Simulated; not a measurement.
# Mg3PbO (model cell, started as antiperovskite): phonon inputs changed

Which inputs matter for the phonons of Mg3PbO (model cell, started as antiperovskite), and which break the run?

Calculated with an electronic-structure code; DFT LDA, scalar-relativistic, plane waves, PAW; PAW set soft_1.

The structure was built from a prototype and need not be the compound's stable phase.

**1. The starting structure**

It takes space group Pm-3m (No. 221, cubic). The conventional cell has a = 4.326 Å, b = 4.326 Å, c = 4.326 Å, α = 90.00°, β = 90.00°, γ = 90.00°. Nearest to Pb lie 12 Mg at 3.06 Å. Nearest to O lie 6 Mg at 2.16 Å. Nearest to Mg lie 2 O at 2.16 Å. Farther neighbours and most contacts between anions are not listed.

**2. Linear response at the zone centre**

The cell comes from relaxations at this level that are not shown. The zone centre comes first: it holds the modes that light can see, as far as symmetry allows. No field response is asked, since the mesh shows no gap.

Contents of input.yaml:

```yaml
crystal:
  lattice:
    - [4.3259854434, 0.0, 0.0]
    - [0.0, 4.3259854434, 0.0]
    - [0.0, 0.0, 4.3259854434]
  atoms:
    - { symbol: Pb, position: [0.0, 0.0, 0.0] }
    - { symbol: O, position: [0.5, 0.5, 0.5] }
    - { symbol: Mg, position: [0.5, 0.5, 0.0] }
    - { symbol: Mg, position: [0.5, 0.0, 0.5] }
    - { symbol: Mg, position: [0.0, 0.5, 0.5] }
kpoints:
  mp_grid: { grid: [8, 8, 8] }
hamiltonian:
  xc: lda
  pseudopotentials: { kind: paw, paw: { folder: soft_1 }, xc_functional: pbe }
scf:
  occupations: { method: methfessel_paxton, width: 0.2 }
output:
  eigenvalues: true
phonons:
  method: dfpt
```

Run with:

```
> dft run input.yaml --threads 8 --pin off --max-ram 16384MiB --backend cpu --events-out ev --progress --plain --runs-dir out
```

Numbers of over 12 decimals in the logs are rounded to 6 here.

The program printed:

```text
zone centre: on kpoints.mp_grid the ground state, and the responses unless they are solved on pairs of k-points, stand on 125 of the mesh's 512 k-points, reduced under 8 symmetry operations, with k and −k counted as one. Each operation leaves every solved displacement unchanged or reverses it
Engine: dft, aarch64-unknown-linux-gnu
Pseudopotentials: kind: paw
Pseudopotential: Pb, paw, valence charge 14, recommended cutoff 420 eV (normal), soft_1/Pb.paw
Pseudopotential: O, paw, valence charge 6, recommended cutoff 420 eV (normal), soft_1/O.paw
Pseudopotential: Mg, paw, valence charge 10, recommended cutoff 420 eV (normal), soft_1/Mg.paw
Functional definition: SPW92
  exchange = slater_x
  correlation = pw_c
Crystal: 5 atoms, lattice volume = 80.957 Å³
Basis set: ecut = 420 eV, 1575 PW (Γ), exchange–correlation on 60×60×60 points (8 copies of the dense FFT grid, shifted against one another)
Bands: 30, of which v1, the nominal top of the filled ones, is band 25 counted from 1 (24 counted from 0)
Symmetry: 48 space group operations
k-points: 125 of 512 (irreducible under 8 space group operations)
Non-local potential: Pb, projectors of the file, l = 0: 2, l = 1: 2, l = 2: 2, l = 3: 1
Non-local potential: O, projectors of the file, l = 0: 2, l = 1: 2, l = 2: 1
Non-local potential: Mg, projectors of the file, l = 0: 3, l = 1: 2, l = 2: 1
PAW form: soft (Blöchl's): semilocal exchange-correlation on the pseudo side does not see the compensation charge
PAW frozen core: Pb, regenerated for the run's functional, and the local potential with it (the file was generated under x = pbe(κ = 0.804, μ = 0.219515), c = pbe(β = 0.066725))
PAW frozen core: O, regenerated for the run's functional, and the local potential with it (the file was generated under x = pbe(κ = 0.804, μ = 0.219515), c = pbe(β = 0.066725))
PAW frozen core: Mg, regenerated for the run's functional, and the local potential with it (the file was generated under x = pbe(κ = 0.804, μ = 0.219515), c = pbe(β = 0.066725))
PAW one-centre angular grid: Pb, 590 points (default); XC on 64 Gauss nodes
PAW one-centre angular grid: O, 110 points (default); XC on 64 Gauss nodes
PAW one-centre angular grid: Mg, 110 points (default); XC on 64 Gauss nodes
Initial density: superposition of atomic densities (chi_scale 0.1, normalization cell, long waves kept (reshape's long-wave potential 0.00 eV rms))
Initial wavefunctions: pseudopotential atomic-orbital guess
Functional: x = slater, c = lda
SCF iter   1: F=—  HF=-17867.808909 eV  |F-HF|=—  |Δ(HF+E_count)|=         —  Δρ=7.92e-2  dr2=4.45e0  ethr=3.10e-3  ⟨swp⟩=6.7  Hψ=16916  notcnv=0
preconditioner: auto → Resta (q_TF=auto, 2.518 Å⁻¹)  ε∞=3.6  [insulator: Δε(μ)=0.147 eV  Ē_g=13.138 eV  σ=0.200 eV  W_gap=0.56  n_scr=26 (ndim 8)  ℏωp=21.0 eV  f_vac=0.000  D(μ)=0.51/eV (n_scr^D=0)  ε∞_Penn≈3.6]
SCF iter   2: F=—  HF=-17866.986322 eV  |F-HF|=—  |Δ(HF+E_count)|=   8.23e-1  S|Δr|=    0.00e0  Δρ=2.43e-2  dr2=4.88e-1  ethr=3.10e-3  ⟨swp⟩=2.2  Hψ=6958  notcnv=0  defer=76
SCF iter   3: F=—  HF=-17866.947287 eV  |F-HF|=—  |Δ(HF+E_count)|=   3.90e-2  S|Δr|=    0.00e0  Δρ=7.84e-3  dr2=5.04e-2  ethr=9.77e-4  ⟨swp⟩=2.0  Hψ=4913  notcnv=0  defer=76
SCF iter   4: F=—  HF=-17866.941786 eV  |F-HF|=—  |Δ(HF+E_count)|=   5.50e-3  S|Δr|=    0.00e0  Δρ=1.66e-3  dr2=9.83e-4  ethr=1.01e-4  ⟨swp⟩=2.2  Hψ=6715  notcnv=0  defer=69
SCF iter   5: F=—  HF=-17866.941080 eV  |F-HF|=—  |Δ(HF+E_count)|=   7.06e-4  S|Δr|=    0.00e0  Δρ=4.19e-4  dr2=1.14e-4  ethr=1.97e-6  ⟨swp⟩=2.0  Hψ=6799  notcnv=0  defer=69
SCF iter   6: F=—  HF=-17866.941086 eV  |F-HF|=—  |Δ(HF+E_count)|=   5.74e-6  S|Δr|=    0.00e0  Δρ=8.28e-5  dr2=7.72e-6  ethr=2.29e-7  ⟨swp⟩=2.0  Hψ=4556  notcnv=0  defer=69
SCF iter   7: F=—  HF=-17866.941086 eV  |F-HF|=—  |Δ(HF+E_count)|=   4.77e-7  S|Δr|=    0.00e0  Δρ=2.06e-5  dr2=3.65e-7  ethr=1.54e-8  ⟨swp⟩=2.9  Hψ=6489  notcnv=0  defer=69
SCF iter   8: F=—  HF=-17866.941083 eV  |F-HF|=—  |Δ(HF+E_count)|=   2.67e-6  S|Δr|=    0.00e0  Δρ=8.23e-6  dr2=3.56e-8  ethr=7.30e-10  ⟨swp⟩=2.0  Hψ=6800  notcnv=0  defer=69
SCF iter   9: F=—  HF=-17866.941083 eV  |F-HF|=—  |Δ(HF+E_count)|=   1.43e-8  S|Δr|=    0.00e0  Δρ=8.76e-7  dr2=4.35e-10  ethr=7.12e-11  ⟨swp⟩=3.1  Hψ=7539  notcnv=0  defer=69
SCF iter  10: F=—  HF=-17866.941083 eV  |F-HF|=—  |Δ(HF+E_count)|=  1.53e-10  S|Δr|=    0.00e0  Δρ=1.39e-7  dr2=1.30e-11  ethr=1.00e-12  ⟨swp⟩=2.0  Hψ=5005  notcnv=0  defer=69
SCF iter  11: F=-17866.941083 eV  HF=-17866.941083 eV  |F-HF|=3.64e-12  |Δ(HF+E_count)|=  7.28e-12  S|Δr|=    0.00e0  Δρ=4.01e-8  dr2=9.22e-13  ethr=1.00e-12  ⟨swp⟩=9.7  Hψ=18918  notcnv=0
SCF 1 converged in 11 iterations: F = -17866.941083 eV  dr2 = 9.22e-13
  greatest PAW one-centre occupation: 1.000 electrons in one spin orbital (limit 2), on the Mg atom at site 2 (counted from 0), in its partial waves of l = 0
DFPT response loops at Γ: preconditioner auto → Kerker (q_TF=auto, 2.518 Å⁻¹) (partly filled bands, converged f_vac=0.000); β = 1.00, the filter's whole step (`scf.mixing.beta` (0.50) is not read by the response loops under this deck's `scf.mixing.preconditioner`; to damp them name `kerker` or `kerker_dos`, under which they read `scf.mixing.beta`, and type it under 1.00, their step now; both keys bind the ground state too); Broyden in place of MSR1
SCF converged after 11 iterations
Stability not checked: this state was not tested for a lower state beside it, because cold or Methfessel-Paxton smearing, or corrected tetrahedra, fill the levels in a way that the test cannot read (fill_not_monotonic; see scf.lower_state_search)
Free energy (F): -17866.941083 eV
Harris-Foulkes:  -17866.941083 eV  (|F-HF|=3.64e-12)
Internal energy: -17866.940373 eV  (E = F + TS)
E sigma→0 (E₀):  -17866.940906 eV
Entropy (-TS):   -0.000710 eV (-0.142 meV/atom)
Fermi energy:    10.590636 eV
--- Per-component energies (eV) ---
  E_band       = -986.225448
  E_kinetic    = 683.322919
  E_local      = -5910.992672  (includes V_loc(G=0)·N_el)
  E_nonlocal   = 950.082686
  E_hartree    = 2043.038833
  E_xc         = -356.961063
  E_vxc        = -336.549784  (∫ρ·V_xc dr)
  E_paw        = -11085.920449  (= ΣΔE_a)
  E_vpaw       = -458.166509  (= ΣTr[D̂ρ^β])
  E_aug_tail   = 0.000265  (compensation charges beyond the density's cutoff)
  E_ewald      = -4189.981627
  E_core_change = 0.470736  (= ΣΔE_core)
  E_smearing   = -0.000710  (= −TS)
  E_closure    = 0.000000  (closes the sum)
  Σ components = -17866.941083   (vs F -17866.941083, Δ=0.00e0)
--- Band table (eV; the first three rows and the last of 125) ---
  k-point 0: bands = [... 21 lower, 4.4258, 10.0797, 10.0797, 10.0797, 11.2405, 11.2405, 11.2703, 16.6617, ... 1 higher]
  k-point 1: bands = [... 21 lower, 4.4537, 8.7625, 10.0566, 10.0566, 11.3503, 11.4519, 12.7874, 15.7684, ... 1 higher]
  k-point 2: bands = [... 21 lower, 4.5226, 7.2560, 9.9905, 9.9905, 11.6747, 11.9796, 14.9024, 15.0704, ... 1 higher]
  k-point 124: bands = [... 21 lower, 4.0023, 6.8587, 6.8587, 6.8587, 12.1680, 12.1680, 12.1680, 13.9715, ... 1 higher]
--- Phonons (Γ-DFPT): 4 representative perturbations + reference, on 125 of 512 k-points (Σ response iterations 13) ---
  k mesh reduced under 8 symmetry operations, with k and −k counted as one. Each operation leaves every solved displacement unchanged or reverses it
  ASR residual: 4.576e-5 → 0.000e0 eV/Å²; symmetrization residual: 5.161e-6 eV/Å²
  ASR residual per site (eV/Å²): 8.68e-6 4.58e-5 4.29e-6 4.29e-6 4.29e-6
  Γ frequencies (cm⁻¹): 0.00 0.00 0.00 143.56 143.56 143.56 189.55 189.55 189.55 266.54 266.54 266.54 306.87 306.87 306.87
  non-analytic LO–TO correction: not included (Born effective charges unavailable; polar crystals: no LO–TO splitting at Γ)
```

The job ended after 17 s (8 threads of Arm Neoverse V2, shared host; peak memory 1.1 GiB; 2.1 min of CPU time).

In the SCF lines HF is the Harris–Foulkes energy and dr2 the Hartree energy of the density residual, in eV; the loop may stop once dr2 is under the threshold and the program's other checks hold. Hψ counts applications of the Hamiltonian.

This step gave:

| Property | Result |
| --- | --- |
| volume per atom | 16.19 Å³ |
| gap on the k-mesh | 0 eV |
| sum-rule residual before enforcement | 4.58e-5 eV/Å² |
| point group | m-3m |
| highest optical mode at the zone centre (no LO-TO term) | 306.9 cm⁻¹ |
| lowest optical zone-centre mode | 143.6 cm⁻¹ |

Patterns of degenerate modes are one choice out of their space. Modes at Γ, with each element's share of the kinetic energy:

```
mode  frequency (cm⁻¹)  symmetry  Pb %  O %  Mg %
   1               0.0  acoustic    70    5    25
   2               0.0  acoustic    70    5    25
   3               0.0  acoustic    70    5    25
   4             143.6       T1u    29    6    65
   5             143.6       T1u    29    6    65
   6             143.6       T1u    29    6    65
   7             189.6       T2u     0    0   100
   8             189.6       T2u     0    0   100
   9             189.6       T2u     0    0   100
  10             266.5       T1u     0   51    49
  11             266.5       T1u     0   51    49
  12             266.5       T1u     0   51    49
  13             306.9       T1u     1   38    62
  14             306.9       T1u     1   38    62
  15             306.9       T1u     1   38    62
```

Displacements in mode 5 (143.6 cm⁻¹), the largest set to 1:
```
Pb1 -0.34  0.06 -0.08
O2   0.54 -0.10  0.13
Mg3  0.78 -0.15  0.23
Mg4  0.78 -0.19  0.18
Mg5  1.00 -0.15  0.18
```

Displacements in mode 15 (306.9 cm⁻¹), the largest set to 1:
```
Pb1  0.00  0.01  0.04
O2   0.00 -0.28 -1.00
Mg3  0.00 -0.09  0.94
Mg4  0.00  0.27 -0.30
Mg5  0.00 -0.09 -0.30
```

Before it was imposed, the acoustic sum rule was missed by 4.6e-5 eV/Å². Small misses are needed for a sound result but don't prove that mesh and cutoff are converged. The lowest optical mode is real, 144 cm⁻¹.

**3. Phonons on a q mesh**

Stability and thermal properties need the whole zone. Linear response on a 4×4×4 q mesh gives force constants as far as a supercell of that size would.

input.yaml, as its differences from that of step 2:

```diff
@@ -22 +22,8 @@
   method: dfpt
+  qmesh: [4, 4, 4]
+  temperatures: { t_max: 1000, t_step: 50 }
+  qpath:
+    path:
+      - [[0.0, 0.0, 0.0], [0.0, 0.5, 0.0], [0.5, 0.5, 0.0], [0.0, 0.0, 0.0], [0.5, 0.5, 0.5], [0.0, 0.5, 0.0]]
+      - [[0.5, 0.5, 0.5], [0.5, 0.5, 0.0]]
+    npoints: 10
```

The program printed:

```text
[...]
Crystal: 5 atoms, lattice volume = 80.957 Å³
Basis set: ecut = 420 eV, 1575 PW (Γ), exchange–correlation on 60×60×60 points (8 copies of the dense FFT grid, shifted against one another)
Bands: 30, of which v1, the nominal top of the filled ones, is band 25 counted from 1 (24 counted from 0)
Symmetry: 48 space group operations
k-points: 35 of 512
[...]
SCF iter   1: F=—  HF=-17867.808888 eV  |F-HF|=—  |Δ(HF+E_count)|=         —  Δρ=7.92e-2  dr2=4.45e0  ethr=3.10e-3  ⟨swp⟩=6.9  Hψ=4811  notcnv=0
[...]
SCF iter  11: F=-17866.941083 eV  HF=-17866.941083 eV  |F-HF|=3.64e-12  |Δ(HF+E_count)|=  3.64e-12  S|Δr|=    0.00e0  Δρ=4.14e-8  dr2=9.14e-13  ethr=1.00e-12  ⟨swp⟩=9.2  Hψ=5079  notcnv=0
SCF 1 converged in 11 iterations: F = -17866.941083 eV  dr2 = 9.14e-13
[...]
iter 1 solved again at ethr=6.26e-8 eV; its pass at ethr=3.10e-3 eV (dr2=3.13e-5 eV) is discarded
SCF iter   1: F=—  HF=-17866.941084 eV  |F-HF|=—  |Δ(HF+E_count)|=         —  Δρ=5.98e-7  dr2=1.24e-10  ethr=6.26e-8  ⟨swp⟩=3.7  Hψ=7956  notcnv=0
eigensolver tolerance schedule: the retry pair's looser diagonalisation over-reported the residual by 252660.18 of it (diagonalisation noise at an unbounded share of the residual, at the tolerance the schedule requests for it); recorded, not acted on — ethr = c·dr2/N_el stays at c = 1.0e-1
[...]
SCF iter   2: F=—  HF=-17866.941083 eV  |F-HF|=—  |Δ(HF+E_count)|=   1.58e-7  S|Δr|=    0.00e0  Δρ=4.11e-7  dr2=4.99e-11  ethr=1.00e-12  ⟨swp⟩=3.6  Hψ=2945  notcnv=0
[...]
SCF iter   4: F=-17866.941083 eV  HF=-17866.941083 eV  |F-HF|=1.46e-11  |Δ(HF+E_count)|=  2.18e-11  S|Δr|=    0.00e0  Δρ=1.33e-7  dr2=5.60e-12  ethr=1.00e-12  ⟨swp⟩=3.9  Hψ=2954  notcnv=0
SCF 2 converged in 4 iterations: F = -17866.941083 eV  dr2 = 5.60e-12
phonons: the bands overlap, so this run is a metal and interpolates without the dipole-dipole term. If the crystal is really an insulator or semiconductor, its LO-TO splitting is missing
NSCF: frozen V_eff on 35 k-points
WARN: eigensolver did not converge (k=0): 1 band(s) unlocked after 20 sweeps at ethr=1.41e-12 eV (storage-precision floor; scheduled 1.00e-12 eV) (lowest unlocked band 29, counted from 0; max residual 6.31e-5 eV among the unlocked bands, 6.31e-5 eV over every band; other slots of this pass that fall short are told together in one closing line; warning suppressed until the next SCF loop or pass starts)
WARN: eigensolver did not converge in 5 slots of this pass, the one above among them; of largest residual over every band (k=34): 1 band(s) unlocked (lowest unlocked band 29, counted from 0; max residual 8.47e-5 eV among the unlocked bands, 8.47e-5 eV over every band); of lowest unlocked band (k=0): band 29
[...]
DFPT response loops at q = (0, 0, 0) (fractional): preconditioner auto → Kerker (q_TF=auto, 2.518 Å⁻¹) (partly filled bands, converged f_vac=0.000); β = 1.00, the filter's whole step (`scf.mixing.beta` (0.50) is not read by the response loops under this deck's `scf.mixing.preconditioner`; to damp them name `kerker` or `kerker_dos`, under which they read `scf.mixing.beta`, and type it under 1.00, their step now; both keys bind the ground state too); Broyden in place of MSR1
[...]
SCF converged after 11 iterations
[...]
Free energy (F): -17866.941083 eV
[...]
Internal energy: -17866.940373 eV  (E = F + TS)
E sigma→0 (E₀):  -17866.940906 eV
Entropy (-TS):   -0.000710 eV (-0.142 meV/atom)
Fermi energy:    10.590636 eV
[...]
--- Band table (eV; the first three rows and the last of 35) ---
  k-point 0: bands = [... 21 lower, 4.4258, 10.0797, 10.0797, 10.0797, 11.2405, 11.2405, 11.2703, 16.6617, ... 1 higher]
  k-point 1: bands = [... 21 lower, 4.4537, 8.7625, 10.0566, 10.0566, 11.3503, 11.4519, 12.7874, 15.7684, ... 1 higher]
  k-point 2: bands = [... 21 lower, 4.5226, 7.2560, 9.9905, 9.9905, 11.6747, 11.9796, 14.9024, 15.0704, ... 1 higher]
  k-point 34: bands = [... 21 lower, 4.0023, 6.8587, 6.8587, 6.8587, 12.1680, 12.1680, 12.1680, 13.9715, ... 1 higher]
--- Phonons (Γ-DFPT): 4 representative perturbations + reference (Σ response iterations 13) ---
  ASR residual: 4.808e-5 → 0.000e0 eV/Å²; symmetrization residual: 5.484e-6 eV/Å²
  ASR residual per site (eV/Å²): 1.73e-6 4.81e-5 9.73e-6 9.73e-6 9.73e-6
[...]
--- Phonons (arbitrary-q DFPT): 10 irreducible q on the 4×4×4 mesh ---
  q = [0.0000, 0.0000, 0.0000] (star 1, of the zone-centre solve; hermiticity 1.97e-6, symmetrization 1.55e-11): -0.00 -0.00 0.00 143.56 143.56 143.56 189.55 189.55 189.55 266.54 266.54 266.54 306.87 306.87 306.87
  q = [0.0000, 0.0000, 0.2500] (star 6, 9 solved perturbations in 1560 linear systems a pass and spin channel, the states on 200 of 512 k-point pairs; hermiticity 1.01e-6, symmetrization 2.84e-12): 50.84 50.84 71.93 144.73 144.73 173.35 192.69 195.40 195.40 275.24 275.24 285.25 304.74 304.74 340.29
[...]
q = [0.0000, 0.2500, -0.5000] (star 12, 15 solved perturbations on 200 of 512 k-point pairs; hermiticity 1.18e-6, symmetrization 6.12e-14): 71.92 73.48 81.22 145.36 155.98 162.58 200.77 203.63 228.71 240.92 258.58 289.87 297.07 335.03 350.35
[...]
sum rule: each row above includes the acoustic sum rule's correction from the zone centre's row sums; it moved no ω² by more than (0.90 cm⁻¹)²
  mesh force constants: q→R imaginary residual 1.39e-18; ASR residual 4.808e-5 → 0.000e0 eV/Å²; symmetrization residual 7.550e-15 eV/Å²
  interpolated dispersion: 62 rows × 15 modes
  density of states and harmonic sums: on the 16×16×16 q-mesh, interpolated from the force constants of a 4×4×4 supercell (no non-analytic term)
  largest difference from the sums on the solved wave vectors: F 1.39e-2 eV, S 1.79e-5 and C_V 3.98e-6 eV/K
  zero-point energy: 0.189481 eV/cell   skipped modes (ω ≤ 0): 3   left out of the sums: 4.88e-5 of the cell's modes: C_V's classical limit lies that fraction below 3 k_B per atom; for a crystal, a wire or a layer, F and S can be off by more, and a phonons.interpolated_qmesh denser along its periods is the remedy for the sampling
```

Elapsed: 6.7 min, on 8 threads; peak memory 2.8 GiB; 51 min of CPU time.

Numbers from this step:

```
sum-rule residual before enforcement                    : 4.81e-5 eV/Å²
lowest frequency on the path                            : 0 cm⁻¹
highest frequency on the path or at a solved wavevector : 396.7 cm⁻¹
mean frequency                                          : 203.8 cm⁻¹
Debye temperature (second moment)                       : 414 K
logarithmic mean frequency                              : 179.5 cm⁻¹
lowest mode on the q mesh (acoustic modes at Γ apart)   : 50.1 cm⁻¹
zero-point energy per atom                              : 37.9 meV
heat capacity at 300 K                                  : 22.77 J/(mol atoms K)
vibrational entropy at 300 K                            : 29.81 J/(mol atoms K)
```

Frequencies (cm⁻¹) solved at each irreducible wavevector; negative means imaginary. Frequencies by wavevector, by row:

```
q in reciprocal lattice units  star  mode 1  mode 2  mode 3  mode 4  mode 13  mode 14  mode 15
                        0 0 0     1       0       0       0   143.6    306.9    306.9    306.9
                     0 0 0.25     6    50.8    50.8    71.9   144.7    304.7    304.7    340.3
                     0 0 -0.5     3    72.7    72.7    96.3     141    311.1    311.1    396.7
                  0 0.25 0.25    12    52.8      62    88.2   148.1    299.7    317.5    356.2
                  0 0.25 -0.5    12    71.9    73.5    81.2   145.4    297.1      335    350.4
                  0 -0.5 -0.5     3    50.1    70.3    70.3   111.6      290    318.6    365.6
               0.25 0.25 0.25     8      69      69    86.8   140.7    291.3    324.3    347.5
               0.25 0.25 -0.5    12    72.1    79.3    82.4   138.3    305.4    308.2    366.3
               0.25 -0.5 -0.5     6    78.7    78.7    80.4   115.4    283.7    283.7    388.6
               -0.5 -0.5 -0.5     1    84.2    84.2    84.2   117.1    306.1    306.1    384.9
```

Symmetry leaves 10 wavevectors to solve. The lowest mode among them, the acoustic zeros apart, lies at q = (0, -0.5, -0.5) and is real, 50.1 cm⁻¹.

[end of part 1 of 2]

[Logs are printed without paths, hosts, clocks, repeated set-up lines and the standing remarks that a program may print on its own settings, such as how far it seeks lower states.]

[Hosts, paths, dates, database ids (printed as entryN), source tags and the programs' standing remarks are cut or masked in the printed files.]
